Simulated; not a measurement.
# (KCl)1(PbSe)3 [001] superlattice, started as rocksalt type: phonon inputs changed

Wanted: the effect of changed and faulty phonon settings on (KCl)1(PbSe)3 [001] superlattice, started as rocksalt type.

Main program and level: unnamed code; DFT PBEsol, scalar-relativistic, plane waves, PAW.

The structure was built from a prototype and need not be the compound's stable phase.

## Step 1: The starting structure

Symmetry: P4/mmm, No. 123, tetragonal system. The conventional cell has a = 4.317 Å, b = 4.317 Å, c = 12.478 Å, α = 90.00°, β = 90.00°, γ = 90.00°. Nearest to Cl lie 4 K at 3.05 Å and 2 Pb at 3.24 Å. K has 4 Cl at 3.05 Å and 2 Se at 3.24 Å nearest. Nearest to Pb lie 5 Se at 3.00 to 3.05 Å and 1 Cl at 3.24 Å. Nearest to Pb lie 6 Se at 3.00 to 3.05 Å. Se has 5 Pb at 3.00 to 3.05 Å and 1 K at 3.24 Å nearest. Se has 6 Pb at 3.00 to 3.05 Å nearest. Farther neighbours and most contacts between anions are not listed.

## Step 2: Zone-centre response

The cell comes from relaxations at this level that are not shown. The zone centre is the only wavevector solved here; it holds the modes that light can see, as far as symmetry allows. The response to a homogeneous field gives the Born charges and the dielectric tensor, and its change with displacement the Raman tensors.

input.yaml

```yaml
crystal:
  lattice:
    - [3.0523190738, 3.0523190738, 0.0]
    - [-3.0523190738, 3.0523190738, 0.0]
    - [0.0, 0.0, 12.4783376722]
  atoms:
    - { symbol: Cl, position: [0.5, 0.5, 0.0] }
    - { symbol: K, position: [0.0, 0.0, 0.0] }
    - { symbol: Pb, position: [0.5, 0.5, 0.2598784932] }
    - { symbol: Pb, position: [0.0, 0.0, 0.5] }
    - { symbol: Pb, position: [0.5, 0.5, 0.7401215068] }
    - { symbol: Se, position: [0.0, 0.0, 0.2593336302] }
    - { symbol: Se, position: [0.5, 0.5, 0.5] }
    - { symbol: Se, position: [0.0, 0.0, 0.7406663698] }
kpoints:
  mp_grid: { grid: [8, 8, 2] }
hamiltonian:
  xc: pbesol
scf:
  occupations: { method: fixed }
output:
  eigenvalues: true
phonons:
  method: dfpt
  dielectric: true
  rigid_motions: translations
  raman: true
```

On the command line:

```console
$ dft run input.yaml --threads 4 --pin off --max-ram 14336MiB --backend cpu --events-out ev --progress --plain --runs-dir out
```

Numbers of over 12 decimals in the logs are rounded to 6 here.

The log of the run:

```text
Engine: dft, aarch64-unknown-linux-gnu
Pseudopotentials: kind: paw
Pseudopotential: Cl, paw, valence charge 7, recommended cutoff 420 eV (normal), Cl.paw
Pseudopotential: K, paw, valence charge 9, recommended cutoff 420 eV (normal), K.paw
Pseudopotential: Pb, paw, valence charge 14, recommended cutoff 420 eV (normal), Pb.paw
Pseudopotential: Se, paw, valence charge 16, recommended cutoff 420 eV (normal), Se.paw
Functional definition: PBEsol
  exchange = pbesol_x
  correlation = pbesol_c
Crystal: 8 atoms, lattice volume = 232.513 Å³
Basis set: ecut = 420 eV, 4553 PW (Γ), exchange–correlation on 60×60×180 points (8 copies of the dense FFT grid, shifted against one another)
Bands: 64, of which v1, the nominal top of the filled ones, is band 53 counted from 1 (52 counted from 0)
Symmetry: 16 space group operations
k-points: 42 of 128 (irreducible under 2 space group operations, time reversal used)
Non-local potential: Cl, projectors of the file, l = 0: 2, l = 1: 2, l = 2: 2
Non-local potential: K, projectors of the file, l = 0: 3, l = 1: 2, l = 2: 2
Non-local potential: Pb, projectors of the file, l = 0: 2, l = 1: 2, l = 2: 2, l = 3: 2
Non-local potential: Se, projectors of the file, l = 0: 2, l = 1: 2, l = 2: 3, l = 3: 1
PAW form: soft (Blöchl's): semilocal exchange-correlation on the pseudo side does not see the compensation charge
PAW frozen core: Cl, regenerated for the run's functional, and the local potential with it (the file was generated under x = pbe(κ = 0.804, μ = 0.219515), c = pbe(β = 0.066725))
PAW frozen core: K, regenerated for the run's functional, and the local potential with it (the file was generated under x = pbe(κ = 0.804, μ = 0.219515), c = pbe(β = 0.066725))
PAW frozen core: Pb, regenerated for the run's functional, and the local potential with it (the file was generated under x = pbe(κ = 0.804, μ = 0.219515), c = pbe(β = 0.066725))
PAW frozen core: Se, regenerated for the run's functional, and the local potential with it (the file was generated under x = pbe(κ = 0.804, μ = 0.219515), c = pbe(β = 0.066725))
PAW one-centre angular grid: Cl, 110 points (default); XC on 64 Gauss nodes
PAW one-centre angular grid: K, 110 points (default); XC on 64 Gauss nodes
PAW one-centre angular grid: Pb, 590 points (default); XC on 64 Gauss nodes
PAW one-centre angular grid: Se, 590 points (default); XC on 64 Gauss nodes
Initial density: superposition of atomic densities (neutral atoms: chi_scale 0, normalization atom), corrected by the library's trained network
Initial wavefunctions: pseudopotential atomic-orbital guess
Functional: x = pbesol(κ = 0.804, μ = 0.123457), c = pbesol(β = 0.046)
SCF iter   1: F=—  HF=-54121.035141 eV  |F-HF|=—  |Δ(HF+E_count)|=         —  Δρ=3.06e-3  dr2=4.07e-2  ethr=1.77e-3  ⟨swp⟩=5.0  Hψ=9251  notcnv=0  defer=348
preconditioner: auto → Resta (q_TF=auto, 2.394 Å⁻¹)  ε∞=3.1  [insulator: Δε(μ)=0.650 eV  Ē_g=14.311 eV  n_scr=56 (ndim 8)  ℏωp=20.9 eV  f_vac=0.058  ε∞_Penn≈3.1]
SCF iter   2: F=—  HF=-54121.024093 eV  |F-HF|=—  |Δ(HF+E_count)|=   1.10e-2  Δρ=1.15e-3  dr2=3.55e-3  ethr=3.84e-5  ⟨swp⟩=2.2  Hψ=3730  notcnv=0  defer=378
SCF iter   3: F=—  HF=-54121.023664 eV  |F-HF|=—  |Δ(HF+E_count)|=   4.29e-4  Δρ=4.62e-4  dr2=5.61e-4  ethr=3.35e-6  ⟨swp⟩=2.9  Hψ=4597  notcnv=0  defer=377
SCF iter   4: F=—  HF=-54121.023770 eV  |F-HF|=—  |Δ(HF+E_count)|=   1.06e-4  Δρ=1.52e-4  dr2=6.69e-5  ethr=5.30e-7  ⟨swp⟩=2.0  Hψ=3146  notcnv=0  defer=328
SCF iter   5: F=—  HF=-54121.023821 eV  |F-HF|=—  |Δ(HF+E_count)|=   5.07e-5  Δρ=4.22e-5  dr2=8.20e-6  ethr=6.31e-8  ⟨swp⟩=2.0  Hψ=4741  notcnv=0  defer=218
SCF iter   6: F=—  HF=-54121.023776 eV  |F-HF|=—  |Δ(HF+E_count)|=   4.54e-5  Δρ=1.69e-5  dr2=1.08e-6  ethr=7.74e-9  ⟨swp⟩=2.0  Hψ=4743  notcnv=0  defer=182
SCF iter   7: F=—  HF=-54121.023777 eV  |F-HF|=—  |Δ(HF+E_count)|=   9.12e-7  Δρ=5.57e-6  dr2=1.06e-7  ethr=1.02e-9  ⟨swp⟩=2.0  Hψ=4741  notcnv=0  defer=182
SCF iter   8: F=—  HF=-54121.023777 eV  |F-HF|=—  |Δ(HF+E_count)|=   1.58e-7  Δρ=1.79e-6  dr2=1.53e-8  ethr=9.96e-11  ⟨swp⟩=2.0  Hψ=4531  notcnv=0  defer=182
SCF iter   9: F=—  HF=-54121.023777 eV  |F-HF|=—  |Δ(HF+E_count)|=   5.72e-9  Δρ=6.71e-7  dr2=1.17e-9  ethr=1.45e-11  ⟨swp⟩=2.0  Hψ=4741  notcnv=0  defer=183
SCF iter  10: F=—  HF=-54121.023777 eV  |F-HF|=—  |Δ(HF+E_count)|=   1.27e-9  Δρ=1.92e-7  dr2=1.11e-10  ethr=1.10e-12  ⟨swp⟩=2.0  Hψ=4525  notcnv=0  defer=183
SCF iter  11: F=-54121.023777 eV  HF=-54121.023777 eV  |F-HF|=7.28e-12  |Δ(HF+E_count)|=  2.91e-11  Δρ=6.62e-8  dr2=1.84e-11  ethr=1.00e-12  ⟨swp⟩=14.2  Hψ=17870  notcnv=0
SCF 1 converged in 11 iterations: F = -54121.023777 eV  dr2 = 1.84e-11
  greatest PAW one-centre occupation: 1.000 electrons in one spin orbital (limit 2), on the Se atom at site 6 (counted from 0), in its partial waves of l = 2
DFPT response loops at Γ: preconditioner auto → Resta (q_TF=auto, 2.394 Å⁻¹)  ε∞=9.3 (no band partly filled); β = 1.00, the filter's whole step (`scf.mixing.beta` (0.50) is not read by the response loops at its default; to damp them type it under 1.00, their step now; it binds the ground state too); Broyden in place of MSR1
── the response to a field inside a basis, on 18×18×6 k-points: an SCF that follows is theirs, and a resumed run solves both again ──
Bands: 54, of which v1, the nominal top of the filled ones, is band 53 counted from 1 (52 counted from 0)
k-points: 135
Initial density: handed on by an earlier stage of this run
Initial wavefunctions: pseudopotential atomic-orbital guess (no wavefunctions were taken with the density)
Eigensolver: Dense (135 Hₖ)
SCF iter   1: F=—  HF=-54120.666701 eV  |F-HF|=—  |Δ(HF+E_count)|=         —  Δρ=3.68e-4  dr2=1.98e-4  ethr=1.00e-1
preconditioner: auto → Resta (q_TF=auto, 2.394 Å⁻¹)  ε∞=3.9  [insulator: Δε(μ)=0.724 eV  Ē_g=12.296 eV  n_scr=56 (ndim 8)  ℏωp=20.9 eV  f_vac=0.053  ε∞_Penn≈3.9]
SCF iter   2: F=—  HF=-54120.666731 eV  |F-HF|=—  |Δ(HF+E_count)|=   2.96e-5  Δρ=2.05e-4  dr2=6.23e-5  ethr=1.87e-7
SCF iter   3: F=—  HF=-54120.666751 eV  |F-HF|=—  |Δ(HF+E_count)|=   1.98e-5  Δρ=2.87e-5  dr2=2.76e-6  ethr=5.88e-8
SCF iter   4: F=—  HF=-54120.666751 eV  |F-HF|=—  |Δ(HF+E_count)|=   3.70e-7  Δρ=1.04e-5  dr2=4.77e-7  ethr=2.60e-9
SCF iter   5: F=—  HF=-54120.666751 eV  |F-HF|=—  |Δ(HF+E_count)|=   3.88e-8  Δρ=4.79e-6  dr2=5.34e-8  ethr=4.50e-10
SCF iter   6: F=—  HF=-54120.666751 eV  |F-HF|=—  |Δ(HF+E_count)|=   7.86e-8  Δρ=9.14e-7  dr2=4.62e-9  ethr=5.04e-11
SCF iter   7: F=—  HF=-54120.666751 eV  |F-HF|=—  |Δ(HF+E_count)|=   2.41e-9  Δρ=3.20e-7  dr2=3.13e-10  ethr=4.36e-12
SCF iter   8: F=-54120.666751 eV  HF=-54120.666751 eV  |F-HF|=0.00e0  |Δ(HF+E_count)|=  3.42e-10  Δρ=9.29e-8  dr2=3.48e-11  ethr=1.00e-12
SCF 1 converged in 8 iterations: F = -54120.666751 eV  dr2 = 3.48e-11
DFPT response loops at Γ: preconditioner auto → Resta (q_TF=auto, 2.394 Å⁻¹)  ε∞=9.1 (no band partly filled); β = 1.00, the filter's whole step (`scf.mixing.beta` (0.50) is not read by the response loops at its default; to damp them type it under 1.00, their step now; it binds the ground state too); Broyden in place of MSR1
DFPT response loops at Γ: mixed as the last ones told, above
WARN: field response: ε∞ stands inside a basis, on 18×18×6 points; the force constants stand on the 8×8×2 k-mesh, whose period is 8.88 times the interband length at k = (0.0000, -0.5000, 0.0000), direct gap 0.692 eV, under 14: take them and everything formed from them as unconverged, and compare with a denser kpoints.mp_grid
SCF converged after 11 iterations
Free energy (F): -54121.023777 eV
Harris-Foulkes:  -54121.023777 eV  (|F-HF|=7.28e-12)
Internal energy: -54121.023777 eV  (E = F + TS)
E sigma→0 (E₀):  -54121.023777 eV
Fermi energy:    7.370603 eV
--- Per-component energies (eV) ---
  E_band       = -1475.487058
  E_kinetic    = 1633.795134
  E_local      = -13470.897245  (includes V_loc(G=0)·N_el)
  E_nonlocal   = -679.910249
  E_hartree    = 6194.599932
  E_xc         = -1208.728896
  E_vxc        = -979.907074  (∫ρ·V_xc dr)
  E_paw        = -37767.396753  (= ΣΔE_a)
  E_vpaw       = -367.765874  (= ΣTr[D̂ρ^β])
  E_aug_tail   = -0.001539  (compensation charges beyond the density's cutoff)
  E_ewald      = -8825.882178
  E_core_change = 3.398018  (= ΣΔE_core)
  E_smearing   = -0.000000  (= −TS)
  E_closure    = 0.000000  (closes the sum)
  Σ components = -54121.023777   (vs F -54121.023777, Δ=0.00e0)
--- Band table (eV; the first three rows and the last of 42) ---
  k-point 0: bands = [... 49 lower, 5.3848, 5.5209, 5.5209, 6.2662, 9.7753, 10.5402, 11.1379, 11.7731, ... 7 higher]
  k-point 1: bands = [... 49 lower, 5.4830, 5.4830, 6.0734, 6.1352, 9.5693, 10.4707, 11.2939, 11.3807, ... 7 higher]
  k-point 2: bands = [... 49 lower, 5.4423, 5.6235, 5.8432, 6.2253, 9.5665, 10.4084, 11.2758, 11.3047, ... 7 higher]
  k-point 41: bands = [... 49 lower, 4.2633, 4.8937, 5.0701, 6.5820, 10.0754, 11.0332, 11.2498, 11.4898, ... 7 higher]
--- Phonons (Γ-DFPT): 12 representative perturbations + reference, on 42 of 128 k-points (Σ response iterations 40) ---
  k mesh reduced under 2 symmetry operations, with k and −k counted as one. Each operation leaves every solved perturbation unchanged. A smaller set is not considered because the run solves the response to a homogeneous field
  ASR residual: 1.181e-4 → 0.000e0 eV/Å²; symmetrization residual: 3.948e-5 eV/Å²
  ASR residual per site (eV/Å²): 1.18e-4 2.19e-5 5.80e-5 9.03e-5 5.80e-5 5.05e-5 2.06e-5 5.05e-5
  Γ frequencies (cm⁻¹): 0.00 0.00 0.00 19.14 21.99 21.99 27.23 27.23 36.67 36.67 40.85 40.85 51.76 51.76 60.22 68.36 88.72 88.72 99.39 127.51 135.25 148.28 166.82 166.82
  ε∞ (high-frequency dielectric tensor):
       17.805893    -0.000000     0.000000
       -0.000000    17.805893     0.000000
        0.000000     0.000000     7.244609
  ε⁰ (static dielectric tensor: ions relaxed, cell fixed):
      430.432119    -0.000000     0.000000
       -0.000000   430.432119    -0.000000
        0.000000    -0.000000   269.833677
  ε⁰ − ε∞ (ionic part):
      412.626226    -0.000000     0.000000
       -0.000000   412.626226    -0.000000
        0.000000    -0.000000   262.589068
  softest optical mode at Γ: 19.14 cm⁻¹; the repairs (sum rule, projections) moved no ω² at Γ by more than (2.86 cm⁻¹)²
  Born effective charges Z* (e; rows j = field, columns β = displacement):
    site 0:
        -1.01009    0.00000    0.00000
         0.00000   -1.01009    0.00000
         0.00000   -0.00000   -3.58073
    site 1:
         1.04268   -0.00000    0.00000
         0.00000    1.04268    0.00000
         0.00000   -0.00000    1.81383
    site 2:
         5.39007    0.00000    0.00000
        -0.00000    5.39007   -0.00000
        -0.00000   -0.00000    2.68780
    site 3:
         4.50132   -0.00000    0.00000
        -0.00000    4.50132    0.00000
         0.00000   -0.00000    1.94756
    site 4:
         5.39007    0.00000    0.00000
        -0.00000    5.39007    0.00000
         0.00000   -0.00000    2.68780
    site 5:
        -5.40539    0.00000   -0.00000
        -0.00000   -5.40539   -0.00000
        -0.00000    0.00000   -1.67532
    site 6:
        -4.50328   -0.00000    0.00000
         0.00000   -4.50328    0.00000
         0.00000   -0.00000   -2.20564
    site 7:
        -5.40539    0.00000    0.00000
        -0.00000   -5.40539    0.00000
         0.00000   -0.00000   -1.67532
  Z* charge neutrality: 6.266e-2 e pre-enforcement
  solved inside a basis spanned on kpoints, on 18×18×6 k-points transformed towards the longest dipole: ε∞ is read to err by 1.5e-1, Z* by 5.7e-2 e (field_mesh: kpoints solves on kpoints); Z* is corrected for what the basis lacks
  Raman tensors (in the event stream and the table raman_tensors.tsv): an entry may err by 1.2e1 Å², one of the second-order susceptibility by 3.7e-16 pm/V (basis, points and sum rule); their sum over the sites missed zero by 7.105e-15 Å² ahead of its enforcement
  optical modes at Γ without the LO–TO term, one row a degenerate level:
      ω (cm⁻¹)  modes    IR ((D/Å)²/amu)  static Raman (Å⁴/amu)  depolarisation
         19.14      1            10.2641                 0.0000               —
         21.99      2            35.2593                 0.0000               —
         27.23      2             0.0000                 0.0193           0.750
         36.67      2            21.7014                 0.0000               —
         40.85      2             0.0007                 0.0000               —
         51.76      2             0.0000                93.0587           0.750
         60.22      1             1.4918                 0.0000               —
         68.36      1             0.0000               205.6638           0.260
         88.72      2             6.4931                 0.0000               —
         99.39      1             0.0013                 0.0000               —
        127.51      1             0.0000               365.8157           0.136
        135.25      1             3.5769                 0.0000               —
        148.28      1             0.0437                 0.0000               —
        166.82      2             2.6009                 0.0000               —
  optical modes at Γ + LO–TO along q̂ = [1.0000, 0.0000, 0.0000]:
      ω (cm⁻¹)  modes    IR ((D/Å)²/amu)  static Raman (Å⁴/amu)  depolarisation
         19.14      1            10.2641                 0.0000               —
         21.99      1            17.6296                 0.0000               —
         27.23      2             0.0000                 0.0193           0.750
         31.64      1             0.0238                 0.0000               —
         36.67      1            10.8507                 0.0000               —
         40.85      1             0.0000                 0.0000               —
         40.85      1             0.0003                 0.0000               —
         51.76      2             0.0000                93.0587           0.750
         60.22      1             1.4918                 0.0000               —
         68.36      1             0.0000               205.6638           0.260
         82.01      1             1.1384                 0.0000               —
         88.72      1             3.2466                 0.0000               —
         99.39      1             0.0013                 0.0000               —
        127.51      1             0.0000               365.8157           0.136
        131.73      1            24.7495                 0.0000               —
        135.25      1             3.5769                 0.0000               —
        148.28      1             0.0437                 0.0000               —
        166.82      1             1.3004                 0.0000               —
        171.65      1             7.1159                 0.0000               —
  optical modes at Γ + LO–TO along q̂ = [0.0000, 1.0000, 0.0000]:
      ω (cm⁻¹)  modes    IR ((D/Å)²/amu)  static Raman (Å⁴/amu)  depolarisation
         19.14      1            10.2641                 0.0000               —
         21.99      1            17.6296                 0.0000               —
         27.23      2             0.0000                 0.0193           0.750
         31.64      1             0.0238                 0.0000               —
         36.67      1            10.8507                 0.0000               —
         40.85      1             0.0000                 0.0000               —
         40.85      1             0.0003                 0.0000               —
         51.76      2             0.0000                93.0587           0.750
         60.22      1             1.4918                 0.0000               —
         68.36      1             0.0000               205.6638           0.260
         82.01      1             1.1384                 0.0000               —
         88.72      1             3.2466                 0.0000               —
         99.39      1             0.0013                 0.0000               —
        127.51      1             0.0000               365.8157           0.136
        131.73      1            24.7495                 0.0000               —
        135.25      1             3.5769                 0.0000               —
        148.28      1             0.0437                 0.0000               —
        166.82      1             1.3004                 0.0000               —
        171.65      1             7.1159                 0.0000               —
  optical modes at Γ + LO–TO along q̂ = [0.0000, 0.0000, 1.0000]:
      ω (cm⁻¹)  modes    IR ((D/Å)²/amu)  static Raman (Å⁴/amu)  depolarisation
         21.99      2            35.2593                 0.0000               —
         27.23      2             0.0000                 0.0193           0.750
         36.67      2            21.7014                 0.0000               —
         40.85      2             0.0007                 0.0000               —
         51.76      2             0.0000                93.0587           0.750
         55.54      1             0.0964                 0.0000               —
         68.36      1             0.0000               205.6638           0.260
         88.72      2             6.4931                 0.0000               —
         99.33      1             0.0759                 0.0000               —
        101.96      1             3.1642                 0.0000               —
        127.51      1             0.0000               365.8157           0.136
        148.09      1             0.0471                 0.0000               —
        166.82      2             2.6009                 0.0000               —
        168.37      1            11.9942                 0.0000               —
```

The job ended after 69 min (4 threads of Arm Neoverse V1, shared host; peak memory 5.7 GiB; 4.5 h of CPU time).

In the SCF lines HF is the Harris–Foulkes energy and dr2 the Hartree energy of the density residual, in eV; the loop may stop once dr2 is under the threshold and the program's other checks hold. Hψ counts applications of the Hamiltonian.

This step gave:

```yaml
gap_on_the_k_mesh: 0.6923 eV
volume_per_atom: 29.06 Å³
sum_rule_residual_before_enforcement: 1.18e-4 eV/Å²
miss_of_the_charge_sum_rule: 0.06266 e
estimated_error_of_the_dielectric_tensor: 0.1487
estimated_error_of_the_born_charges: 0.05708 e
point_group: 4/mmm
highest_optical_mode_at_the_zone_centre_no_lo_to_term: 166.8 cm⁻¹
lowest_optical_zone_centre_mode: 19.14 cm⁻¹
mean_high_frequency_dielectric_constant: 14.29
largest_born_charge_third_of_the_trace: 4.489 e
mean_static_dielectric_constant: 376.9
top_of_the_zone_centre_spectrum_with_the_field: 171.7 cm⁻¹
```

(Part 1 of 2 ends here.)

[Logs are printed without paths, hosts, clocks, repeated set-up lines and the standing remarks that a program may print on its own settings, such as how far it seeks lower states.]

[Hosts, paths, dates, database ids (printed as entryN), source tags and the programs' standing remarks are cut or masked in the printed files.]
